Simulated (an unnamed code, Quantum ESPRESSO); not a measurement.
# TiTe2 (Fm-3m): faulty phonon inputs

Wanted: the program's answer to mistakes in the inputs for TiTe2 (Fm-3m).

Method: DFT LDA, scalar-relativistic, plane waves, GBRV ultrasoft pseudopotentials, in Quantum ESPRESSO 7.5.

The structure was built from a prototype and need not be the compound's stable phase.

**1. Set-up**

It takes space group Fm-3m (No. 225, cubic). The conventional cell has a = 6.728 Å, b = 6.728 Å, c = 6.728 Å, α = 90.00°, β = 90.00°, γ = 90.00°. Nearest to Ti lie 8 Te at 2.91 Å. Te has 4 Ti at 2.91 Å nearest. Farther neighbours and most contacts between anions are not listed.

Structure file:

```
CELL_PARAMETERS angstrom
-3.36379 0.00000 3.36379
0.00000 3.36379 3.36379
-3.36379 3.36379 0.00000
ATOMIC_POSITIONS crystal
Ti 0.00000 0.00000 0.00000
Te 0.75000 0.75000 0.75000
Te 0.25000 0.25000 0.25000
```

**2. Ground state**

The response is built on this ground state, so it is converged far tighter than an energy would need. Occupations are smeared.

Input file scf.in:

```
&CONTROL
  calculation = 'scf'
  prefix      = 'x'
  outdir      = './tmp'
  pseudo_dir  = './pseudo'
  tprnfor     = .true.
  tstress     = .true.
/
&SYSTEM
  ibrav       = 2
  celldm(1)   = 12.71328281
  nat         = 3
  ntyp        = 2
  ecutwfc     = 40.0
  ecutrho     = 240.0
  occupations = 'smearing'
  smearing    = 'mv'
  degauss     = 0.02
/
&ELECTRONS
  conv_thr         = 1.0d-12
  mixing_beta      = 0.7
  electron_maxstep = 100
/
ATOMIC_SPECIES
 Ti     47.8670  Ti.upf
 Te    127.6000  Te.upf
ATOMIC_POSITIONS crystal
 Ti     0.000000000   0.000000000   0.000000000
 Te     0.750000000   0.750000000   0.750000000
 Te     0.250000000   0.250000000   0.250000000
K_POINTS automatic
 8 8 8 0 0 0
```

Launch:

```
$ OMP_NUM_THREADS=1 mpirun -n 4 pw.x -nk 4 -in scf.in > scf.out
```

The program printed:

```text
[banners, grids, parts of the stress and lines that vanish by symmetry left out]
Program PWSCF v.7.5
     bravais-lattice index     =            2
     lattice parameter (alat)  =      12.7133  a.u.
[...]
kinetic-energy cutoff     =      40.0000  Ry
     charge density cutoff     =     240.0000  Ry
     scf convergence threshold =      1.0E-12
[...]
Exchange-correlation= SLA  PZ   NOGX NOGC
                           (   1   1   0   0   0   0   0)
[...]
48 Sym. Ops., with inversion, found
[...]
number of k points=    29  Marzari-Vanderbilt smearing, width (Ry)=  0.0200
[...]
End of self-consistent calculation
[...]
the Fermi energy is     8.9825 ev
!    total energy              =    -172.39637508 Ry
[...]
convergence has been achieved in  17 iterations
[...]
atom    1 type  1   force =    -0.00000000   -0.00000000    0.00000000
     atom    2 type  2   force =     0.00000000    0.00000000    0.00000000
     atom    3 type  2   force =     0.00000000    0.00000000    0.00000000
     Total force =     0.000000     Total SCF correction =     0.000000
[...]
total   stress  (Ry/bohr**3)                   (kbar)     P=        0.01
[...]
XML data file, charge density, pseudopotentials, collected wavefunctions

   JOB DONE.
```

The job ended after 9.9 s (4 MPI ranks of Arm Neoverse V2, shared host).

This step gave:

```
volume per atom   : 25.37 Å³
pressure          : 0.001 GPa
gap on the k-mesh : 0 eV
```

The cell stands at 0.001 GPa, close enough for phonons.

**3. Zone-centre response**

At q = 0 one unit cell holds all displacements; symmetry groups them into irreducible representations that are solved one by one. With smeared occupations no response to a homogeneous field can be asked.

Input file ph.in:

```
phonons
&INPUTPH
  prefix       = 'x'
  outdir       = './tmp'
  fildyn       = 'g.dyn'
  tr2_ph       = 1.0d-18
  alpha_mix(1) = 0.4
  nmix_ph      = 8
/
0.000000000000 0.000000000000 0.000000000000
```

Launch:

```
$ OMP_NUM_THREADS=1 mpirun -n 4 ph.x -nk 4 -in ph.in > ph.out
```

The program printed:

```text
[banners, grids, parts of the stress and lines that vanish by symmetry left out]
[banner, memory and clock lines left out]
Program PHONON v.7.5

     ./tmp/x.save/

     IMPORTANT: XC functional enforced from input :
     Exchange-correlation= PZ
                           (   1   1   0   0   0   0   0)
     Any further DFT definition will be discarded
     Please, verify this is what you really want

     G-vector sticks info

     Check: negative core charge=   -0.000001

     negative rho (up, down):  6.983E-04 0.000E+00
     Reading collected, re-writing distributed wavefunctions in ./tmp/

     Number and degeneracy of irreps per q-point
       N         xq(1)         xq(2)         xq(3)   N irreps
       1   0.000000000   0.000000000   0.000000000       3
        3   3   3

     Calculation of q =    0.0000000   0.0000000   0.0000000

     phonons

     bravais-lattice index     =            2
     lattice parameter (alat)  =      12.7133  a.u.
     unit-cell volume          =     513.7042 (a.u.)^3
     number of atoms/cell      =            3
     number of atomic types    =            2
     kinetic-energy cut-off    =      40.0000  Ry
     charge density cut-off    =     240.0000  Ry
     convergence threshold     =      1.0E-18
     beta                      =       0.4000
     number of iterations used =            8
     Exchange-correlation= PZ
                           (   1   1   0   0   0   0   0)

     celldm(1)=   12.71328  celldm(2)=    0.00000  celldm(3)=    0.00000
     celldm(4)=    0.00000  celldm(5)=    0.00000  celldm(6)=    0.00000

     crystal axes: (cart. coord. in units of alat)
               a(1) = ( -0.5000  0.0000  0.5000 )
               a(2) = (  0.0000  0.5000  0.5000 )
               a(3) = ( -0.5000  0.5000  0.0000 )

     reciprocal axes: (cart. coord. in units 2 pi/alat)
               b(1) = ( -1.0000 -1.0000  1.0000 )
               b(2) = (  1.0000  1.0000  1.0000 )
               b(3) = ( -1.0000  1.0000 -1.0000 )

     Atoms inside the unit cell:

     Cartesian axes

     site n.  atom      mass           positions (alat units)
        1  Ti     47.8670   tau(    1) = (    0.00000    0.00000    0.00000  )
        2  Te    127.6000   tau(    2) = (   -0.75000    0.75000    0.75000  )
        3  Te    127.6000   tau(    3) = (   -0.25000    0.25000    0.25000  )

     Computing dynamical matrix for
                    q = (   0.0000000   0.0000000   0.0000000 )

     49 Sym.Ops. (with q -> -q+G )

     G cutoff =  982.5777  (  32311 G-vectors)     FFT grid: ( 45, 45, 45)
     G cutoff =  655.0518  (  17477 G-vectors)  smooth grid: ( 40, 40, 40)

     number of k points=    29  Marzari-Vanderbilt smearing, width (Ry)=  0.0200
                       cart. coord. in units 2pi/alat
        k(    1) = (   0.0000000   0.0000000   0.0000000), wk =   0.0039062
        k(    2) = (  -0.1250000   0.1250000  -0.1250000), wk =   0.0312500
        k(    3) = (  -0.2500000   0.2500000  -0.2500000), wk =   0.0312500
        [... further k-points left out ...]

     PseudoPot. # 1 for Ti read from file:
     ./pseudo/Ti.upf
     Pseudo is Ultrasoft + core correction, Zval = 12.0
     Using radial grid of  851 points,  6 beta functions with:
                l(1) =   0
                l(2) =   0
                l(3) =   1
                l(4) =   1
                l(5) =   2
                l(6) =   2
     Q(r) pseudized with  6 coefficients,  rinner =    1.000   1.000   1.000
                                                       1.000   1.000

     PseudoPot. # 2 for Te read from file:
     ./pseudo/Te.upf
     Pseudo is Ultrasoft + core correction, Zval =  6.0
     Using radial grid of  891 points,  5 beta functions with:
                l(1) =   0
                l(2) =   0
                l(3) =   1
                l(4) =   1
                l(5) =   2
     Q(r) pseudized with  6 coefficients,  rinner =    1.800   1.800   1.800
                                                       1.800   1.800

     Mode symmetry, O_h (m-3m)  point group:

     Atomic displacements:
     There are    3 irreducible representations

     Representation     1      3 modes -  To be done

     Representation     2      3 modes -  To be done

     Representation     3      3 modes -  To be done

     Alpha used in Ewald sum =   2.3000

     negative rho (up, down):  6.983E-04 0.000E+00

     Representation #   1 modes #   1   2   3

     Self-consistent Calculation
      iter #   1   av.it.:   6.0
      thresh= 1.000E-02 alpha_mix =  0.400 |ddv_scf|^2 =  7.413E-08
      iter #   2   av.it.:  14.6
      thresh= 2.723E-05 alpha_mix =  0.400 |ddv_scf|^2 =  2.991E-09
      iter #   3   av.it.:  14.6
      thresh= 5.469E-06 alpha_mix =  0.400 |ddv_scf|^2 =  5.210E-10
      iter #   4   av.it.:  15.8
      thresh= 2.283E-06 alpha_mix =  0.400 |ddv_scf|^2 =  7.564E-13
      iter #   5   av.it.:  16.6
      thresh= 8.697E-08 alpha_mix =  0.400 |ddv_scf|^2 =  7.847E-14
      iter #   6   av.it.:  16.3
      thresh= 2.801E-08 alpha_mix =  0.400 |ddv_scf|^2 =  2.868E-15
      iter #   7   av.it.:  16.8
      thresh= 5.355E-09 alpha_mix =  0.400 |ddv_scf|^2 =  6.836E-17
      iter #   8   av.it.:  15.9
      thresh= 8.268E-10 alpha_mix =  0.400 |ddv_scf|^2 =  1.255E-18
      iter #   9   av.it.:  14.9
      thresh= 1.120E-10 alpha_mix =  0.400 |ddv_scf|^2 =  2.201E-19

     End of self-consistent calculation

     Convergence has been achieved

     Representation #   2 modes #   4   5   6

     Self-consistent Calculation
      iter #   1   av.it.:   5.4
      thresh= 1.000E-02 alpha_mix =  0.400 |ddv_scf|^2 =  1.244E-08
      iter #   2   av.it.:  14.7
      thresh= 1.115E-05 alpha_mix =  0.400 |ddv_scf|^2 =  2.266E-09
      iter #   3   av.it.:  15.3
      thresh= 4.760E-06 alpha_mix =  0.400 |ddv_scf|^2 =  2.128E-10
      iter #   4   av.it.:  15.7
      thresh= 1.459E-06 alpha_mix =  0.400 |ddv_scf|^2 =  3.085E-12
      iter #   5   av.it.:  15.8
      thresh= 1.756E-07 alpha_mix =  0.400 |ddv_scf|^2 =  1.710E-13
[...]
End of self-consistent calculation

     Convergence has been achieved

     Representation #   3 modes #   7   8   9

     Self-consistent Calculation
[...]
iter #   4   av.it.:  15.4
      thresh= 3.982E-06 alpha_mix =  0.400 |ddv_scf|^2 =  2.564E-11
      iter #   5   av.it.:  16.0
      thresh= 5.064E-07 alpha_mix =  0.400 |ddv_scf|^2 =  9.065E-13
      iter #   6   av.it.:  15.6
      thresh= 9.521E-08 alpha_mix =  0.400 |ddv_scf|^2 =  1.006E-13
      iter #   7   av.it.:  16.4
      thresh= 3.172E-08 alpha_mix =  0.400 |ddv_scf|^2 =  1.682E-15
      iter #   8   av.it.:  16.7
      thresh= 4.102E-09 alpha_mix =  0.400 |ddv_scf|^2 =  6.298E-17
      iter #   9   av.it.:  15.1
      thresh= 7.936E-10 alpha_mix =  0.400 |ddv_scf|^2 =  2.841E-18
      iter #  10   av.it.:  15.4
      thresh= 1.686E-10 alpha_mix =  0.400 |ddv_scf|^2 =  4.916E-20

     End of self-consistent calculation

     Convergence has been achieved

     Number of q in the star =    1
     List of q in the star:
          1   0.000000000   0.000000000   0.000000000

     Diagonalizing the dynamical matrix

     q = (    0.000000000   0.000000000   0.000000000 )

 **************************************************************************
     freq (    1) =      -0.204743 [THz] =      -6.829485 [cm-1]
     freq (    2) =      -0.204743 [THz] =      -6.829485 [cm-1]
     freq (    3) =      -0.204743 [THz] =      -6.829485 [cm-1]
     freq (    4) =       3.466571 [THz] =     115.632350 [cm-1]
     freq (    5) =       3.466571 [THz] =     115.632350 [cm-1]
     freq (    6) =       3.466571 [THz] =     115.632350 [cm-1]
     freq (    7) =       4.164470 [THz] =     138.911779 [cm-1]
     freq (    8) =       4.164470 [THz] =     138.911779 [cm-1]
     freq (    9) =       4.164470 [THz] =     138.911779 [cm-1]
 **************************************************************************

     Mode symmetry, O_h (m-3m)  point group:

     freq (   1-   3) =         -6.8  [cm-1]   --> T_1u G_15  G_4- I
     freq (   4-   6) =        115.6  [cm-1]   --> T_2g G_25' G_5+ R
     freq (   7-   9) =        138.9  [cm-1]   --> T_1u G_15  G_4- I
```

Wall time 3.1 min (4 MPI ranks); 12 min of CPU time.

Numbers from this step:

* largest acoustic frequency at the zone centre before the sum rule: -6.83 cm⁻¹
* highest optical zone-centre mode (no LO-TO term): 138.9 cm⁻¹
* lowest optical zone-centre mode: 115.6 cm⁻¹

The acoustic modes at Γ come out as far as 6.8 cm⁻¹ from zero, where they should vanish, a small numerical error.

**4. Ground state: a smearing far too narrow for the mesh**

A fault is put into the input on purpose.

scf.in, as its differences from that of step 2:

```diff
@@ -17,8 +17,8 @@
   smearing    = 'mv'
-  degauss     = 0.02
+  degauss     = 5.0d-04
 /
 &ELECTRONS
-  conv_thr         = 1.0d-12
+  conv_thr         = 1.0d-10
   mixing_beta      = 0.7
-  electron_maxstep = 100
+  electron_maxstep = 60
 /
```

Launch:

```
$ OMP_NUM_THREADS=1 mpirun -n 4 pw.x -nk 4 -in scf.in > scf.out
```

The program printed:

```text
[banners, grids, parts of the stress and lines that vanish by symmetry left out]
[banner, memory and clock lines left out]
Program PWSCF v.7.5

[...]
kinetic-energy cutoff     =      40.0000  Ry
     charge density cutoff     =     240.0000  Ry
     scf convergence threshold =      1.0E-10
[...]
Exchange-correlation= SLA  PZ   NOGX NOGC
                           (   1   1   0   0   0   0   0)
[...]
48 Sym. Ops., with inversion, found
[...]
number of k points=    29  Marzari-Vanderbilt smearing, width (Ry)=  0.0005
[...]
End of self-consistent calculation
[...]
the Fermi energy is     8.9946 ev
!    total energy              =    -172.39386342 Ry
[...]
convergence has been achieved in  11 iterations
[...]
atom    1 type  1   force =    -0.00000000   -0.00000000    0.00000000
     atom    2 type  2   force =     0.00000000   -0.00000000    0.00000000
     atom    3 type  2   force =     0.00000000    0.00000000   -0.00000000
     Total force =     0.000000     Total SCF correction =     0.000000
[...]
total   stress  (Ry/bohr**3)                   (kbar)     P=        0.83
[...]
XML data file, charge density, pseudopotentials, collected wavefunctions
```

The job ended after 7.8 s (4 MPI ranks; 31 s of CPU time).

The run ended normally, but on settings that are not sound.

The fault: a smearing far too narrow for the mesh; the pressure is 0.08300 GPa against 0.001 GPa in the sound run.

With so few points the Fermi surface is sampled by chance; width and mesh have to be chosen together.

(Part 1 of 2 ends here.)

[Host names and launcher messages were left out of these logs when they were recorded.]

[Logs are printed without paths, hosts, clocks, repeated set-up lines and the standing remarks that a program may print on its own settings, such as how far it seeks lower states.]

[Hosts, paths, dates, database ids (printed as entryN), source tags and the programs' standing remarks are cut or masked in the printed files.]
